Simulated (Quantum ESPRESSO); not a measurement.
# 2H-MoSe2, 2 layers, AA' stacking: a series in biaxial strain, part 6 of 7

Aim: how the results for 2H-MoSe2, 2 layers, AA' stacking change with biaxial strain.

Quantum ESPRESSO 7.5; plane-wave DFT, PBE, GBRV ultrasoft pseudopotentials.

So far. Step 9 (Relaxation with pw.x, 3 %): The relaxation lowers the energy by 6 meV an atom.

### Step 11. Relaxation with pw.x, 4 %

Level of this step: plane-wave DFT, PBE-D3(BJ), GBRV ultrasoft pseudopotentials (Quantum ESPRESSO 7.5).

m8.relax.in reads:

```
&control
  prefix = 'm8.relax'
  outdir = './out'
  pseudo_dir = './pseudo'
  nstep = 40
  forc_conv_thr = 0.0003
  calculation = 'relax'
  tstress = .true.
/
&system
  ibrav = 0
  nat = 6
  ntyp = 2
  ecutwfc = 50
  ecutrho = 250
  vdw_corr = 'grimme-d3'
  dftd3_version = 4
  occupations = 'smearing'
  smearing = 'fd'
  degauss = 0.002
/
&electrons
  conv_thr = 1e-09
  mixing_beta = 0.4
  electron_maxstep = 120
  mixing_mode = 'plain'
/
&ions
/
ATOMIC_SPECIES
  Se  78.9710  se_pbe_v1.uspp.F.UPF
  Mo  95.9500  mo_pbe_v1.uspp.F.UPF
CELL_PARAMETERS angstrom
  3.41313384776000 0.00000000000000 0.00000000000000
  -1.70656692440000 2.95586061888000 0.00000000000000
  0.00000000000000 0.00000000000000 25.26212734700000
ATOMIC_POSITIONS crystal
  Se  0.333333333300 0.666666666700 0.306469707300
  Mo  0.000000000000 0.000000000000 0.372732722200
  Se  0.333333333300 0.666666666700 0.439001827800
  Se  0.000000000000 0.000000000000 0.560998172200
  Mo  0.333333333300 0.666666666700 0.627267277800
  Se  0.000000000000 0.000000000000 0.693530292700
K_POINTS automatic
  12 12 1 0 0 0
```

Started as:

```
OMP_NUM_THREADS=1 mpirun -n 4 pw.x -nk 4 -in m8.relax.in > m8.relax.out
```

The log of the run:

```text
[banner, memory and clock lines left out]
Program PWSCF v.7.5 starts
[...]
Message from routine setup:
[...]
number of electrons       =        52.00
     number of Kohn-Sham states=           31
     kinetic-energy cutoff     =      50.0000  Ry
     charge density cutoff     =     250.0000  Ry
[...]
number of k points=    19  Fermi-Dirac smearing, width (Ry)=  0.0020
[...]
Dense  grid:   114889 G-vectors     FFT dimensions: (  36,  36, 243)
[...]
negative rho (up, down):  2.728E-03 0.000E+00
     Starting wfcs are   42 randomized atomic wfcs
[...]
negative rho (up, down):  2.795E-03 0.000E+00
[...]
estimated scf accuracy    <       0.27282347 Ry
[...]
negative rho (up, down):  2.740E-03 0.000E+00
[...]
estimated scf accuracy    <       0.51062032 Ry
[...]
negative rho (up, down):  2.751E-03 0.000E+00
[...]
estimated scf accuracy    <       0.01406332 Ry
[...]
negative rho (up, down):  2.771E-03 0.000E+00
[...]
estimated scf accuracy    <       0.08237611 Ry
[...]
negative rho (up, down):  2.779E-03 0.000E+00
[...]
estimated scf accuracy    <       0.01153525 Ry
[...]
negative rho (up, down):  2.767E-03 0.000E+00
[...]
estimated scf accuracy    <       0.01801577 Ry
[...]
negative rho (up, down):  2.766E-03 0.000E+00
[...]
estimated scf accuracy    <       0.00173617 Ry
[...]
negative rho (up, down):  2.770E-03 0.000E+00
[...]
estimated scf accuracy    <       0.00023006 Ry
[...]
negative rho (up, down):  2.773E-03 0.000E+00
[...]
estimated scf accuracy    <       0.00031873 Ry
[...]
negative rho (up, down):  2.774E-03 0.000E+00
[...]
estimated scf accuracy    <       0.00009649 Ry
[...]
negative rho (up, down):  2.774E-03 0.000E+00
[...]
estimated scf accuracy    <       0.00004505 Ry
[...]
negative rho (up, down):  2.774E-03 0.000E+00
[...]
estimated scf accuracy    <       0.00000058 Ry
[...]
negative rho (up, down):  2.774E-03 0.000E+00
[...]
estimated scf accuracy    <       0.00000044 Ry
[...]
negative rho (up, down):  2.774E-03 0.000E+00
[...]
estimated scf accuracy    <       0.00000041 Ry
[...]
negative rho (up, down):  2.774E-03 0.000E+00
[...]
estimated scf accuracy    <          4.4E-09 Ry
[...]
negative rho (up, down):  2.774E-03 0.000E+00
[...]
estimated scf accuracy    <          2.2E-09 Ry
[...]
negative rho (up, down):  2.774E-03 0.000E+00
[...]
the Fermi energy is     2.8165 ev
!    total energy              =    -453.53574941 Ry
     estimated scf accuracy    <          5.3E-10 Ry
     smearing contrib. (-TS)   =      -0.00000000 Ry
     internal energy E=F+TS    =    -453.53574941 Ry
[...]
one-electron contribution =   -2244.76073874 Ry
     hartree contribution      =    1129.22019963 Ry
     xc contribution           =    -157.34831492 Ry
     ewald contribution        =     819.51233668 Ry
[...]
convergence has been achieved in  17 iterations
     negative rho (up, down):  2.774E-03 0.000E+00
[...]
Total force =     0.051152     Total SCF correction =     0.000069
[...]
negative rho (up, down):  2.774E-03 0.000E+00
[...]
negative rho (up, down):  2.789E-03 0.000E+00
[...]
negative rho (up, down):  2.787E-03 0.000E+00
[...]
estimated scf accuracy    <       0.00010428 Ry
[...]
negative rho (up, down):  2.784E-03 0.000E+00
[...]
estimated scf accuracy    <       0.00018201 Ry
[...]
negative rho (up, down):  2.782E-03 0.000E+00
[...]
estimated scf accuracy    <       0.00001298 Ry
[...]
negative rho (up, down):  2.781E-03 0.000E+00
[...]
estimated scf accuracy    <       0.00002015 Ry
[...]
negative rho (up, down):  2.780E-03 0.000E+00
[...]
estimated scf accuracy    <       0.00000078 Ry
[...]
negative rho (up, down):  2.780E-03 0.000E+00
[...]
estimated scf accuracy    <       0.00000091 Ry
[...]
negative rho (up, down):  2.780E-03 0.000E+00
[...]
estimated scf accuracy    <       0.00000005 Ry
[...]
negative rho (up, down):  2.781E-03 0.000E+00
[...]
estimated scf accuracy    <       0.00000003 Ry
[...]
negative rho (up, down):  2.781E-03 0.000E+00
[...]
the Fermi energy is     2.8081 ev
!    total energy              =    -453.53797085 Ry
     estimated scf accuracy    <          7.5E-10 Ry
     smearing contrib. (-TS)   =      -0.00000000 Ry
     internal energy E=F+TS    =    -453.53797085 Ry
[...]
one-electron contribution =   -2249.93236578 Ry
     hartree contribution      =    1131.79158597 Ry
     xc contribution           =    -157.38500433 Ry
     ewald contribution        =     822.14727525 Ry
[...]
convergence has been achieved in   9 iterations
     negative rho (up, down):  2.781E-03 0.000E+00
[...]
Total force =     0.035606     Total SCF correction =     0.000161
[...]
negative rho (up, down):  2.781E-03 0.000E+00
[...]
negative rho (up, down):  2.797E-03 0.000E+00
[...]
negative rho (up, down):  2.795E-03 0.000E+00
[...]
estimated scf accuracy    <       0.00011148 Ry
[...]
negative rho (up, down):  2.793E-03 0.000E+00
[...]
estimated scf accuracy    <       0.00013745 Ry
[...]
negative rho (up, down):  2.791E-03 0.000E+00
[...]
estimated scf accuracy    <       0.00001915 Ry
[...]
negative rho (up, down):  2.791E-03 0.000E+00
[...]
estimated scf accuracy    <       0.00001957 Ry
[...]
negative rho (up, down):  2.790E-03 0.000E+00
[...]
estimated scf accuracy    <       0.00000083 Ry
[...]
negative rho (up, down):  2.790E-03 0.000E+00
[...]
estimated scf accuracy    <       0.00000062 Ry
[...]
negative rho (up, down):  2.790E-03 0.000E+00
[...]
estimated scf accuracy    <       0.00000008 Ry
[...]
negative rho (up, down):  2.790E-03 0.000E+00
[...]
estimated scf accuracy    <          9.9E-09 Ry
[...]
negative rho (up, down):  2.790E-03 0.000E+00
[...]
estimated scf accuracy    <          9.8E-10 Ry
[...]
negative rho (up, down):  2.790E-03 0.000E+00
[...]
the Fermi energy is     2.7989 ev
!    total energy              =    -453.53947084 Ry
     estimated scf accuracy    <          1.9E-10 Ry
     smearing contrib. (-TS)   =      -0.00000000 Ry
     internal energy E=F+TS    =    -453.53947084 Ry
[...]
one-electron contribution =   -2255.73225709 Ry
     hartree contribution      =    1134.67495382 Ry
     xc contribution           =    -157.42573985 Ry
     ewald contribution        =     825.10329012 Ry
[...]
estimated scf accuracy    <       0.00000001 Ry
[...]
negative rho (up, down):  2.803E-03 0.000E+00
[...]
estimated scf accuracy    <          6.7E-09 Ry
[...]
negative rho (up, down):  2.803E-03 0.000E+00
[...]
estimated scf accuracy    <          2.0E-10 Ry
[...]
negative rho (up, down):  2.803E-03 0.000E+00
[...]
estimated scf accuracy    <          1.2E-10 Ry
[...]
negative rho (up, down):  2.803E-03 0.000E+00
[...]
the Fermi energy is     2.7895 ev
!    total energy              =    -453.53997218 Ry
     estimated scf accuracy    <          9.8E-12 Ry
     smearing contrib. (-TS)   =      -0.00000001 Ry
     internal energy E=F+TS    =    -453.53997218 Ry
[...]
one-electron contribution =   -2261.99320303 Ry
     hartree contribution      =    1137.78874976 Ry
     xc contribution           =    -157.46672370 Ry
     ewald contribution        =     828.29118986 Ry
[...]
convergence has been achieved in   8 iterations
     negative rho (up, down):  2.803E-03 0.000E+00
[...]
Total force =     0.001386     Total SCF correction =     0.000018
[...]
negative rho (up, down):  2.803E-03 0.000E+00
[...]
negative rho (up, down):  2.805E-03 0.000E+00
[...]
negative rho (up, down):  2.805E-03 0.000E+00
[...]
estimated scf accuracy    <       0.00000017 Ry
[...]
negative rho (up, down):  2.805E-03 0.000E+00
[...]
estimated scf accuracy    <       0.00000039 Ry
[...]
negative rho (up, down):  2.805E-03 0.000E+00
[...]
estimated scf accuracy    <       0.00000004 Ry
[...]
negative rho (up, down):  2.805E-03 0.000E+00
[...]
estimated scf accuracy    <       0.00000004 Ry
[...]
negative rho (up, down):  2.805E-03 0.000E+00
[...]
estimated scf accuracy    <       0.00000002 Ry
[...]
negative rho (up, down):  2.805E-03 0.000E+00
[...]
estimated scf accuracy    <          6.1E-10 Ry
[...]
negative rho (up, down):  2.805E-03 0.000E+00
[...]
estimated scf accuracy    <          1.6E-09 Ry
[...]
negative rho (up, down):  2.805E-03 0.000E+00
[...]
estimated scf accuracy    <          8.3E-11 Ry
[...]
negative rho (up, down):  2.805E-03 0.000E+00
[...]
estimated scf accuracy    <          5.9E-11 Ry
[...]
negative rho (up, down):  2.805E-03 0.000E+00
[...]
the Fermi energy is     2.7900 ev
!    total energy              =    -453.53997548 Ry
     estimated scf accuracy    <          2.4E-12 Ry
     smearing contrib. (-TS)   =      -0.00000001 Ry
     internal energy E=F+TS    =    -453.53997548 Ry
[...]
one-electron contribution =   -2262.34539407 Ry
     hartree contribution      =    1137.96519948 Ry
     xc contribution           =    -157.46576280 Ry
     ewald contribution        =     828.46597496 Ry
[...]
convergence has been achieved in  10 iterations
     negative rho (up, down):  2.805E-03 0.000E+00
[...]
Total force =     0.001425     Total SCF correction =     0.000010
[...]
negative rho (up, down):  2.805E-03 0.000E+00
[...]
negative rho (up, down):  2.809E-03 0.000E+00
[...]
negative rho (up, down):  2.809E-03 0.000E+00
[...]
estimated scf accuracy    <       0.00000055 Ry
[...]
negative rho (up, down):  2.809E-03 0.000E+00
[...]
estimated scf accuracy    <       0.00000111 Ry
[...]
negative rho (up, down):  2.809E-03 0.000E+00
[...]
estimated scf accuracy    <       0.00000029 Ry
[...]
negative rho (up, down):  2.809E-03 0.000E+00
[...]
estimated scf accuracy    <       0.00000013 Ry
[...]
negative rho (up, down):  2.809E-03 0.000E+00
[...]
estimated scf accuracy    <          8.1E-09 Ry
[...]
negative rho (up, down):  2.809E-03 0.000E+00
[...]
estimated scf accuracy    <          5.4E-09 Ry
[...]
negative rho (up, down):  2.809E-03 0.000E+00
[...]
estimated scf accuracy    <          4.2E-11 Ry
[...]
negative rho (up, down):  2.809E-03 0.000E+00
[...]
estimated scf accuracy    <          6.1E-11 Ry
[...]
negative rho (up, down):  2.809E-03 0.000E+00
[...]
the Fermi energy is     2.7908 ev
!    total energy              =    -453.53998103 Ry
     estimated scf accuracy    <          6.7E-12 Ry
     smearing contrib. (-TS)   =      -0.00000001 Ry
     internal energy E=F+TS    =    -453.53998102 Ry
[...]
one-electron contribution =   -2263.11246390 Ry
     hartree contribution      =    1138.34912544 Ry
     xc contribution           =    -157.46487968 Ry
     ewald contr
[...]
xc contribution           =    -157.46332720 Ry
     ewald contribution        =     830.65539611 Ry
[...]
convergence has been achieved in  11 iterations
     negative rho (up, down):  2.827E-03 0.000E+00
[...]
Total force =     0.002219     Total SCF correction =     0.000017
[...]
negative rho (up, down):  2.827E-03 0.000E+00
[...]
negative rho (up, down):  2.845E-03 0.000E+00
[...]
negative rho (up, down):  2.846E-03 0.000E+00
[...]
estimated scf accuracy    <       0.00001263 Ry
[...]
negative rho (up, down):  2.846E-03 0.000E+00
[...]
estimated scf accuracy    <       0.00006499 Ry
[...]
negative rho (up, down):  2.846E-03 0.000E+00
[...]
estimated scf accuracy    <       0.00000184 Ry
[...]
negative rho (up, down):  2.846E-03 0.000E+00
[...]
estimated scf accuracy    <       0.00000079 Ry
[...]
negative rho (up, down):  2.846E-03 0.000E+00
[...]
estimated scf accuracy    <       0.00000018 Ry
[...]
negative rho (up, down):  2.847E-03 0.000E+00
[...]
estimated scf accuracy    <       0.00000010 Ry
[...]
negative rho (up, down):  2.847E-03 0.000E+00
[...]
estimated scf accuracy    <          2.4E-09 Ry
[...]
negative rho (up, down):  2.847E-03 0.000E+00
[...]
estimated scf accuracy    <          4.9E-09 Ry
[...]
negative rho (up, down):  2.847E-03 0.000E+00
[...]
estimated scf accuracy    <          6.2E-10 Ry
[...]
negative rho (up, down):  2.847E-03 0.000E+00
[...]
estimated scf accuracy    <          9.0E-11 Ry
[...]
negative rho (up, down):  2.847E-03 0.000E+00
[...]
estimated scf accuracy    <          1.9E-11 Ry
[...]
negative rho (up, down):  2.847E-03 0.000E+00
[...]
estimated scf accuracy    <          1.2E-11 Ry
[...]
negative rho (up, down):  2.847E-03 0.000E+00
[...]
the Fermi energy is     2.7960 ev
!    total energy              =    -453.54002469 Ry
     estimated scf accuracy    <          1.3E-12 Ry
     smearing contrib. (-TS)   =      -0.00000001 Ry
     internal energy E=F+TS    =    -453.54002469 Ry
[...]
one-electron contribution =   -2270.36810138 Ry
     hartree contribution      =    1141.97818274 Ry
     xc contribution           =    -157.46282084 Ry
     ewald contribution        =     832.47293348 Ry
[...]
convergence has been achieved in  13 iterations
     negative rho (up, down):  2.847E-03 0.000E+00
[...]
Total force =     0.002628     Total SCF correction =     0.000008
[...]
negative rho (up, down):  2.847E-03 0.000E+00
[...]
negative rho (up, down):  2.875E-03 0.000E+00
[...]
negative rho (up, down):  2.876E-03 0.000E+00
[...]
estimated scf accuracy    <       0.00003116 Ry
[...]
negative rho (up, down):  2.877E-03 0.000E+00
[...]
estimated scf accuracy    <       0.00016799 Ry
[...]
negative rho (up, down):  2.877E-03 0.000E+00
[...]
estimated scf accuracy    <       0.00000411 Ry
[...]
negative rho (up, down):  2.877E-03 0.000E+00
[...]
estimated scf accuracy    <       0.00000183 Ry
[...]
negative rho (up, down):  2.878E-03 0.000E+00
[...]
estimated scf accuracy    <       0.00000055 Ry
[...]
negative rho (up, down):  2.878E-03 0.000E+00
[...]
estimated scf accuracy    <       0.00000018 Ry
[...]
negative rho (up, down):  2.878E-03 0.000E+00
[...]
estimated scf accuracy    <          5.4E-09 Ry
[...]
negative rho (up, down):  2.878E-03 0.000E+00
[...]
```

Run time: 14 min. Hardware: 4 MPI ranks of Arm Neoverse V1, shared host; peak memory 1 GiB.

The steps of the relaxation:

```
step  energy less that of the first step (eV)  largest force (eV/Å)
   1                                   0.0000                0.6646
   2                                  -0.0302                0.4664
   3                                  -0.0506                0.2427
   4                                  -0.0574                0.0245
   5                                  -0.0575                0.0152
   6                                  -0.0575                0.0197
   7                                  -0.0576                0.0253
   8                                  -0.0577                0.0310
   9                                  -0.0579                0.0368
  10                                  -0.0582                0.0422
  11                                  -0.0585                0.0466
  12                                  -0.0590                0.0473
  13                                  -0.0594                0.0416
  14                                  -0.0596                0.0295
  15                                  -0.0597                0.0148
  16                                  -0.0597                0.0014
```

The atoms that moved most (Å):

```
atom     dx     dy      dz  length
 Se6  0.000  0.000  -0.098   0.098
 Se1  0.000  0.000   0.098   0.098
 Mo2  0.000  0.000   0.054   0.054
 Mo5  0.000  0.000  -0.054   0.054
 Se3  0.000  0.000   0.010   0.010
 Se4  0.000  0.000  -0.010   0.010
```

The relaxation lowers the energy by 10 meV an atom.

This step gave:

```
free energy  : -6170.7279 eV
Fermi energy : 2.817 eV
```

(Part 6 of 7 ends here.)

[Logs are printed without paths, hosts, clocks, repeated set-up lines and the standing remarks that a program may print on its own settings, such as how far it seeks lower states.]

[Hosts, paths, dates, database ids (printed as entryN), source tags and the programs' standing remarks are cut or masked in the printed files.]

[Maps of the electrostatic potential energy from the unnamed code leave out the sawtooth potential of an applied field or a dipole correction, so their vacuum need not be flat; planar profiles and work functions include it.]
